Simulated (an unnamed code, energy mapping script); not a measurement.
**Spin model of CrTe in the zinc-blende structure from collinear orders**

How strongly do the moments of CrTe in the zinc-blende structure couple under PBE+U (2.45 eV)? The plan is to run several orders and fit a Heisenberg model.

Main program and level: unnamed code; PBE with U = 2.45 eV on Cr d, ortho-atomic projectors; plane waves, U on orthogonalised atomic orbitals unless named otherwise, collinear spin, no spin–orbit coupling.

Report form: the programs' logs are mostly left out.

## (1) The structure

It takes space group F-43m (No. 216, cubic). Conventional cell: a = 6.392 Å, b = 6.392 Å, c = 6.392 Å, α = 90.00°, β = 90.00°, γ = 90.00°. Cr has 4 Te at 2.77 Å nearest. Te has 4 Cr at 2.77 Å nearest. zincblende prototype, lattice guessed from radii. Farther neighbours and most contacts between anions are not listed.

This cell was built for the study (zincblende prototype, lattice guessed from radii), not taken from an experiment; the compound need not form in this structure.

The cell was relaxed beforehand in the unnamed code under PBE with U = 4.02 eV on Cr d, ortho-atomic projectors, from parallel moments.

A Hubbard U penalises fractional filling of the shell. It raises the cost of virtual hops to the neighbours, so couplings that rest on such hops usually weaken.

## (2) A first run with parallel moments

One run in the crystal's own cell, under PBEsol with U = 3.85 eV on Cr d, ortho-atomic projectors, shows which elements keep a moment. Transition or f elements with 0.3 μB or more enter the spin model; moments induced on other atoms do not.

The input, input.yaml:

```yaml
crystal:
  lattice:
    - [0.0, 3.195802808, 3.195802808]
    - [3.195802808, 0.0, 3.195802808]
    - [3.195802808, 3.195802808, 0.0]
  atoms:
    - { symbol: Cr, position: [0.0, 0.0, 0.0], spin: 3.0 }
    - { symbol: Te, position: [0.25, 0.25, 0.25] }
magnetization:
  spin_polarized: true
kpoints:
  mp_grid: { grid: [7, 7, 7] }
hamiltonian:
  xc: pbesol
  hubbard:
    sites: [{ species: Cr, l: d, u_eff: 3.85 }]
    projectors: ortho-atomic
scf:
  occupations: { method: fermi_dirac, width: 0.05 }
output:
  eigenvalues: true
```

On the command line:

```bash
$ dft run input.yaml --threads 4 --pin off --max-ram 8192MiB --backend cpu --events-out ev --progress --plain --runs-dir out
```

Wall time 2.5 s (4 threads of Arm Neoverse V2, shared host); peak memory 0.38 GiB.

Spin moment in the sphere by atom:

```tsv
atom	spin moment in the sphere (μB)
Cr1	3.95
Te2	-0.32
```

The run ends ferromagnetic; Cr carries the moments.

## (3) One set of occupation matrices for all orders

A corrected shell can settle in several orbital fillings. One parallel run, with an occupation width a fifth wider than the orders use, therefore is to supply the occupation matrices. All orders start from them.

input.yaml, the sections that differ from step 2:

```yaml
kpoints:
  mp_grid: { grid: [10, 10, 10] }
hamiltonian:
  xc: pbe
  hubbard:
    sites: [{ species: Cr, l: d, u_eff: 2.45 }]
    projectors: ortho-atomic
scf:
  occupations: { method: fermi_dirac, width: 0.036 }
# crystal, magnetization, output: as in step 2
```

Elapsed: 6.2 s, on 4 threads; peak memory 0.47 GiB.

Read from the output:

```yaml
final_state: ferromagnetic
electrons_in_the_corrected_shells: 4.837 e
largest_moment: 3.886 μB
```

## (4) Parallel start in cell A (4 atoms)

Each cell gets its own parallel run on the same mesh, so that most of the mesh error cancels in the differences.

The input, input.yaml:

```yaml
crystal:
  lattice:
    - [0.0, -3.195802808, -3.195802808]
    - [-3.195802808, 0.0, -3.195802808]
    - [3.195802808, 3.195802808, -6.391605616]
  atoms:
    - { symbol: Cr, position: [0.5, 0.5, 0.5], spin: 3.0 }
    - { symbol: Cr, position: [0.0, 0.0, 0.0], spin: 3.0 }
    - { symbol: Te, position: [0.125, 0.125, 0.625] }
    - { symbol: Te, position: [0.625, 0.625, 0.125] }
magnetization:
  spin_polarized: true
kpoints:
  mp_grid: { grid: [9, 9, 9] }
hamiltonian:
  xc: pbe
  hubbard:
    sites:
      - { species: Cr, l: d, u_eff: 2.45 }
      - { site: 0, l: d, u_eff: 2.45, starting_ns: [{ spin: up, occupation_matrix: cr1_major }, { spin: down, occupation_matrix: cr1_minor }] }
      - { site: 1, l: d, u_eff: 2.45, starting_ns: [{ spin: up, occupation_matrix: cr1_major }, { spin: down, occupation_matrix: cr1_minor }] }
    projectors: ortho-atomic
    occupation_matrices:
      cr1_major:
        matrix:
          - [0.971, 0.0, 0.0, 0.0, 0.0]
          - [0.0, 0.881, 0.0, 0.0, 0.0]
          - [0.0, 0.0, 0.881, 0.0, 0.0]
          - [0.0, 0.0, 0.0, 0.971, 0.0]
          - [0.0, 0.0, 0.0, 0.0, 0.881]
      cr1_minor:
        matrix:
          - [0.026, 0.0, 0.0, 0.0, 0.0]
          - [0.0, 0.067, 0.0, 0.0, 0.0]
          - [0.0, 0.0, 0.067, 0.0, 0.0]
          - [0.0, 0.0, 0.0, 0.026, 0.0]
          - [0.0, 0.0, 0.0, 0.0, 0.067]
scf:
  occupations: { method: fermi_dirac, width: 0.03 }
output:
  eigenvalues: true
  write_density: true
  write_potential: true
  elf: true
  volumetric_format: npy
```

Elapsed: 39 s, on 4 threads; peak memory 0.94 GiB; 2.5 min of CPU time.

Spin moment in the sphere by atom:

```tsv
atom	spin moment in the sphere (μB)
Cr1	3.89
Cr2	3.89
Te3	-0.27
Te4	-0.27
```

The run ends ferromagnetic.

Spin density in the ac plane at fractional y = 0.000, with atoms of Cr within 0.2 Å of it.

Ten even steps from '0' (0.0 e/Å³) to '9' (5.1 e/Å³), each cell a mean:
```
74100000000014
22100000000001
00000000000000
00000000000000
00000000000000
00000000000000
00000000000000
00000000000000
00000000000000
00000000000000
00000000000000
00000000000000
00000000000000
00000000000000
00000000000000
00000000000000
00000000000000
00000000000000
00000000000000
00000000000000
00000000000000
10000000000011
42000000000024
94100000000027
```
Columns run along a (4.5 Å), rows up along c (7.8 Å). Atoms in or near the plane, at fractional coordinates: Cr at (0.00, 0.00).

ELF in the ac plane at fractional y = 0.000, with atoms of Cr within 0.2 Å of it. It is the smooth field of the valence electrons, not physical close to the nuclei.

Values, 24 rows by 14 columns, each cell a mean:
```
0.89 0.82 0.54 0.19 0.19 0.33 0.43 0.46 0.44 0.34 0.20 0.19 0.50 0.80
0.65 0.61 0.41 0.18 0.15 0.21 0.26 0.28 0.27 0.23 0.18 0.15 0.26 0.49
0.25 0.25 0.20 0.15 0.15 0.14 0.12 0.11 0.11 0.12 0.13 0.15 0.16 0.19
0.32 0.32 0.33 0.33 0.28 0.18 0.08 0.04 0.04 0.05 0.09 0.19 0.29 0.33
0.64 0.64 0.64 0.61 0.53 0.35 0.15 0.05 0.02 0.03 0.09 0.26 0.46 0.59
0.63 0.60 0.60 0.63 0.65 0.56 0.33 0.12 0.03 0.04 0.11 0.34 0.57 0.66
0.51 0.45 0.41 0.47 0.55 0.62 0.53 0.28 0.08 0.05 0.13 0.39 0.60 0.60
0.47 0.32 0.20 0.29 0.45 0.56 0.60 0.43 0.16 0.07 0.13 0.38 0.60 0.58
0.48 0.30 0.12 0.16 0.36 0.52 0.62 0.53 0.25 0.09 0.11 0.34 0.58 0.60
0.55 0.43 0.28 0.25 0.38 0.51 0.62 0.59 0.33 0.13 0.10 0.25 0.51 0.64
0.63 0.55 0.48 0.45 0.49 0.56 0.65 0.59 0.36 0.15 0.09 0.17 0.39 0.60
0.63 0.65 0.61 0.58 0.59 0.64 0.66 0.55 0.33 0.15 0.08 0.11 0.24 0.45
0.42 0.55 0.63 0.65 0.65 0.64 0.56 0.43 0.24 0.12 0.07 0.07 0.12 0.23
0.19 0.30 0.39 0.46 0.47 0.44 0.36 0.25 0.14 0.07 0.05 0.04 0.06 0.09
0.06 0.10 0.14 0.19 0.20 0.19 0.15 0.11 0.06 0.04 0.03 0.03 0.03 0.04
0.03 0.03 0.05 0.06 0.07 0.07 0.06 0.04 0.03 0.02 0.02 0.03 0.03 0.02
0.03 0.03 0.05 0.07 0.08 0.08 0.07 0.06 0.04 0.03 0.03 0.04 0.04 0.04
0.06 0.06 0.09 0.13 0.17 0.19 0.17 0.13 0.09 0.06 0.06 0.07 0.08 0.07
0.12 0.13 0.17 0.26 0.34 0.38 0.37 0.31 0.22 0.15 0.12 0.12 0.12 0.12
0.13 0.16 0.23 0.36 0.46 0.51 0.51 0.47 0.37 0.25 0.17 0.14 0.13 0.13
0.16 0.15 0.22 0.39 0.52 0.59 0.60 0.58 0.50 0.34 0.20 0.14 0.16 0.18
0.47 0.29 0.17 0.32 0.52 0.62 0.63 0.63 0.57 0.39 0.20 0.21 0.41 0.53
0.80 0.60 0.27 0.22 0.42 0.59 0.63 0.63 0.59 0.40 0.20 0.28 0.63 0.81
0.93 0.80 0.46 0.17 0.29 0.50 0.58 0.59 0.55 0.40 0.20 0.27 0.66 0.89
```
Columns run along a (4.5 Å), rows up along c (7.8 Å). Atoms in or near the plane, at fractional coordinates: Cr at (0.00, 0.00).

## (5) Compensated +− start in cell A (4 atoms)

This order reverses 6 of the 12 neighbours at 4.52 Å, 6 of the 6 neighbours at 6.39 Å and 12 of the 24 neighbours at 7.83 Å, counted for an average magnetic atom.

Edit input.yaml of step 4 so:

```diff
@@ -7,3 +7,3 @@
     - { symbol: Cr, position: [0.5, 0.5, 0.5], spin: 3.0 }
-    - { symbol: Cr, position: [0.0, 0.0, 0.0], spin: 3.0 }
+    - { symbol: Cr, position: [0.0, 0.0, 0.0], spin: -3.0 }
     - { symbol: Te, position: [0.125, 0.125, 0.625] }
@@ -20,3 +20,3 @@
       - { site: 0, l: d, u_eff: 2.45, starting_ns: [{ spin: up, occupation_matrix: cr1_major }, { spin: down, occupation_matrix: cr1_minor }] }
-      - { site: 1, l: d, u_eff: 2.45, starting_ns: [{ spin: up, occupation_matrix: cr1_major }, { spin: down, occupation_matrix: cr1_minor }] }
+      - { site: 1, l: d, u_eff: 2.45, starting_ns: [{ spin: up, occupation_matrix: cr1_minor }, { spin: down, occupation_matrix: cr1_major }] }
     projectors: ortho-atomic
```

Elapsed: 21 s, on 4 threads; peak memory 0.89 GiB; 82 s of CPU time.

Spin moment in the sphere by atom:

```tsv
atom	spin moment in the sphere (μB)
Cr1	3.86
Cr2	-3.86
Te3	-0.18
Te4	0.18
```

The run ends antiferromagnetic, 219.07 meV a magnetic atom above the parallel order of its cell (energies taken at zero occupation width, not the printed F).

Spin density in the ac plane at fractional y = 0.000, with atoms of Cr within 0.2 Å of it.

Ten even steps from '_' (-5.1 e/Å³) to '@' (0.0 e/Å³), each cell a mean:
```
::++%%@@@@@@@@@@@@@@@@@@%%++
####%%@@@@@@@@@@@@@@@@@@@@%%
@@@@@@@@@@@@@@@@@@@@@@@@@@@@
@@@@@@@@@@@@@@@@@@@@@@@@@@@@
@@@@@@@@@@@@@@@@@@@@@@@@@@@@
@@@@@@@@@@@@@@@@@@@@@@@@@@@@
@@@@@@@@@@@@@@@@@@@@@@@@@@@@
@@@@@@@@@@@@@@@@@@@@@@@@@@@@
@@@@@@@@@@@@@@@@@@@@@@@@@@@@
@@@@@@@@@@@@@@@@@@@@@@@@@@@@
@@@@@@@@@@@@@@@@@@@@@@@@@@@@
@@@@@@@@@@@@@@@@@@@@@@@@@@@@
@@@@@@@@@@@@@@@@@@@@@@@@@@@@
@@@@@@@@@@@@@@@@@@@@@@@@@@@@
@@@@@@@@@@@@@@@@@@@@@@@@@@@@
@@@@@@@@@@@@@@@@@@@@@@@@@@@@
@@@@@@@@@@@@@@@@@@@@@@@@@@@@
@@@@@@@@@@@@@@@@@@@@@@@@@@@@
@@@@@@@@@@@@@@@@@@@@@@@@@@@@
@@@@@@@@@@@@@@@@@@@@@@@@@@@@
@@@@@@@@@@@@@@@@@@@@@@@@@@@@
%%@@@@@@@@@@@@@@@@@@@@@@%%%%
++##@@@@@@@@@@@@@@@@@@@@##++
__++%%@@@@@@@@@@@@@@@@@@##::
```
Columns run along a (4.5 Å), rows up along c (7.8 Å). Atoms in or near the plane, at fractional coordinates: Cr at (0.00, 0.00).

ELF in the ac plane at fractional y = 0.000, with atoms of Cr within 0.2 Å of it. It is the smooth field of the valence electrons, not physical close to the nuclei.

Ten even steps from '_' (0.02) to '@' (0.93), each cell a mean:
```
@@%%++....--======--....++%%
****==......::::::::....::++
::::........................
--------::..__________..::--
********++--..________::==**
**********++--..______--++##
++====++++**++::____..--****
==--..::==++**==..__..--****
++--....--++**++::____--****
++==::::--++****--..__::++**
**++====++++****--..__..--**
**************++--..____::==
==++********++==::..____..::
..--========--::..__________
____....::....______________
____________________________
____________________________
______..........____________
......::--------::..........
....::--==++++==--::........
....::==++****++++--::....::
++::..--++********==..::==++
%%**::::==********==..::**%%
@@%%==..::++****++==..::##@@
```
Columns run along a (4.5 Å), rows up along c (7.8 Å). Atoms in or near the plane, at fractional coordinates: Cr at (0.00, 0.00).

## (6) Parallel start in cell B (4 atoms)

The parallel order again, as the reference for this cell.

This run holds the same structure in another cell (c 7.828 → 6.392 Å, α 73.2 → 90.0°, β 73.2 → 90.0°, γ 60.0 → 90.0°).

The input, input.yaml:

```yaml
crystal:
  lattice:
    - [0.0, -3.195802808, -3.195802808]
    - [0.0, 3.195802808, -3.195802808]
    - [6.391605616, 0.0, 0.0]
  atoms:
    - { symbol: Cr, position: [0.5, 0.5, 0.5], spin: 3.0 }
    - { symbol: Cr, position: [0.0, 0.0, 0.0], spin: 3.0 }
    - { symbol: Te, position: [0.0, 0.5, 0.75] }
    - { symbol: Te, position: [0.5, 0.0, 0.25] }
magnetization:
  spin_polarized: true
kpoints:
  mp_grid: { grid: [8, 8, 6] }
hamiltonian:
  xc: pbe
  hubbard:
    sites:
      - { species: Cr, l: d, u_eff: 2.45 }
      - { site: 0, l: d, u_eff: 2.45, starting_ns: [{ spin: up, occupation_matrix: cr1_major }, { spin: down, occupation_matrix: cr1_minor }] }
      - { site: 1, l: d, u_eff: 2.45, starting_ns: [{ spin: up, occupation_matrix: cr1_major }, { spin: down, occupation_matrix: cr1_minor }] }
    projectors: ortho-atomic
    occupation_matrices:
      cr1_major:
        matrix:
          - [0.971, 0.0, 0.0, 0.0, 0.0]
          - [0.0, 0.881, 0.0, 0.0, 0.0]
          - [0.0, 0.0, 0.881, 0.0, 0.0]
          - [0.0, 0.0, 0.0, 0.971, 0.0]
          - [0.0, 0.0, 0.0, 0.0, 0.881]
      cr1_minor:
        matrix:
          - [0.026, 0.0, 0.0, 0.0, 0.0]
          - [0.0, 0.067, 0.0, 0.0, 0.0]
          - [0.0, 0.0, 0.067, 0.0, 0.0]
          - [0.0, 0.0, 0.0, 0.026, 0.0]
          - [0.0, 0.0, 0.0, 0.0, 0.067]
scf:
  occupations: { method: fermi_dirac, width: 0.03 }
output:
  eigenvalues: true
```

Elapsed: 31 s, on 4 threads; peak memory 0.77 GiB; 2 min of CPU time.

The run ends ferromagnetic. For each magnetic atom its energy differs from the parallel run of the first cell by 1.76 meV, an error that one common reference would have brought in.

## (7) Run 4 (compensated +−; cell B, 4 atoms)

This order reverses 8 of the 12 neighbours at 4.52 Å, 0 of the 6 neighbours at 6.39 Å and 16 of the 24 neighbours at 7.83 Å, counted for an average magnetic atom.

Edit input.yaml of step 6 so:

```diff
@@ -7,3 +7,3 @@
     - { symbol: Cr, position: [0.5, 0.5, 0.5], spin: 3.0 }
-    - { symbol: Cr, position: [0.0, 0.0, 0.0], spin: 3.0 }
+    - { symbol: Cr, position: [0.0, 0.0, 0.0], spin: -3.0 }
     - { symbol: Te, position: [0.0, 0.5, 0.75] }
@@ -20,3 +20,3 @@
       - { site: 0, l: d, u_eff: 2.45, starting_ns: [{ spin: up, occupation_matrix: cr1_major }, { spin: down, occupation_matrix: cr1_minor }] }
-      - { site: 1, l: d, u_eff: 2.45, starting_ns: [{ spin: up, occupation_matrix: cr1_major }, { spin: down, occupation_matrix: cr1_minor }] }
+      - { site: 1, l: d, u_eff: 2.45, starting_ns: [{ spin: up, occupation_matrix: cr1_minor }, { spin: down, occupation_matrix: cr1_major }] }
     projectors: ortho-atomic
```

Run time: 24 s. Hardware: 4 threads; peak memory 0.8 GiB; 96 s of CPU time.

The run ends antiferromagnetic, 291.31 meV a magnetic atom above the parallel order of its cell (energies taken at zero occupation width, not the printed F).

## (8) Parallel start in cell C (6 atoms)

The input, input.yaml:

```yaml
crystal:
  lattice:
    - [0.0, 3.195802808, 3.195802808]
    - [-3.195802808, 0.0, -3.195802808]
    - [-6.391605616, -6.391605616, 6.391605616]
  atoms:
    - { symbol: Cr, position: [0.0, 0.0, 0.0], spin: 3.0 }
    - { symbol: Cr, position: [0.333333333, 0.666666667, 0.666666667], spin: 3.0 }
    - { symbol: Cr, position: [0.666666667, 0.333333333, 0.333333333], spin: 3.0 }
    - { symbol: Te, position: [0.333333333, 0.666666667, 0.916666667] }
    - { symbol: Te, position: [0.666666667, 0.333333333, 0.583333333] }
    - { symbol: Te, position: [0.0, 0.0, 0.25] }
magnetization:
  spin_polarized: true
kpoints:
  mp_grid: { grid: [9, 9, 4] }
hamiltonian:
  xc: pbe
  hubbard:
    sites:
      - { species: Cr, l: d, u_eff: 2.45 }
      - { site: 0, l: d, u_eff: 2.45, starting_ns: [{ spin: up, occupation_matrix: cr1_major }, { spin: down, occupation_matrix: cr1_minor }] }
      - { site: 1, l: d, u_eff: 2.45, starting_ns: [{ spin: up, occupation_matrix: cr1_major }, { spin: down, occupation_matrix: cr1_minor }] }
      - { site: 2, l: d, u_eff: 2.45, starting_ns: [{ spin: up, occupation_matrix: cr1_major }, { spin: down, occupation_matrix: cr1_minor }] }
    projectors: ortho-atomic
    occupation_matrices:
      cr1_major:
        matrix:
          - [0.971, 0.0, 0.0, 0.0, 0.0]
          - [0.0, 0.881, 0.0, 0.0, 0.0]
          - [0.0, 0.0, 0.881, 0.0, 0.0]
          - [0.0, 0.0, 0.0, 0.971, 0.0]
          - [0.0, 0.0, 0.0, 0.0, 0.881]
      cr1_minor:
        matrix:
          - [0.026, 0.0, 0.0, 0.0, 0.0]
          - [0.0, 0.067, 0.0, 0.0, 0.0]
          - [0.0, 0.0, 0.067, 0.0, 0.0]
          - [0.0, 0.0, 0.0, 0.026, 0.0]
          - [0.0, 0.0, 0.0, 0.0, 0.067]
scf:
  occupations: { method: fermi_dirac, width: 0.03 }
output:
  eigenvalues: true
```

It took 40 s on 4 threads; peak memory 1.1 GiB.

The run ends ferromagnetic. For each magnetic atom its energy differs from the parallel run of the first cell by -0.25 meV, an error that one common reference would have brought in.

## (9) Order 6: uncompensated ++−, cell C of 6 atoms

This order reverses 4 of the 12 neighbours at 4.52 Å, 4 of the 6 neighbours at 6.39 Å and 12 of the 24 neighbours at 7.83 Å, counted for an average magnetic atom.

Edit input.yaml of step 8 so:

```diff
@@ -8,3 +8,3 @@
     - { symbol: Cr, position: [0.333333333, 0.666666667, 0.666666667], spin: 3.0 }
-    - { symbol: Cr, position: [0.666666667, 0.333333333, 0.333333333], spin: 3.0 }
+    - { symbol: Cr, position: [0.666666667, 0.333333333, 0.333333333], spin: -3.0 }
     - { symbol: Te, position: [0.333333333, 0.666666667, 0.916666667] }
@@ -23,3 +23,3 @@
       - { site: 1, l: d, u_eff: 2.45, starting_ns: [{ spin: up, occupation_matrix: cr1_major }, { spin: down, occupation_matrix: cr1_minor }] }
-      - { site: 2, l: d, u_eff: 2.45, starting_ns: [{ spin: up, occupation_matrix: cr1_major }, { spin: down, occupation_matrix: cr1_minor }] }
+      - { site: 2, l: d, u_eff: 2.45, starting_ns: [{ spin: up, occupation_matrix: cr1_minor }, { spin: down, occupation_matrix: cr1_major }] }
     projectors: ortho-atomic
```

Run time: 50 s. Hardware: 4 threads; peak memory 1.1 GiB; 3.3 min of CPU time.

The run ends ferrimagnetic, 138.13 meV a magnetic atom above the parallel order of its cell (energies taken at zero occupation width, not the printed F).

[end of part 1 of 2]

[Logs and program files are shortened in this print: banners, set-up blocks, solver, clock and traceback lines can be left out without a mark of their own.]

[Logs are printed without paths, hosts, clocks, repeated set-up lines and the standing remarks that a program may print on its own settings, such as how far it seeks lower states.]

[Hosts, paths, dates, database ids (printed as entryN), source tags and the programs' standing remarks are cut or masked in the printed files.]

[Where a cell is said to come from a database of computed structures, the database is the Materials Project.]
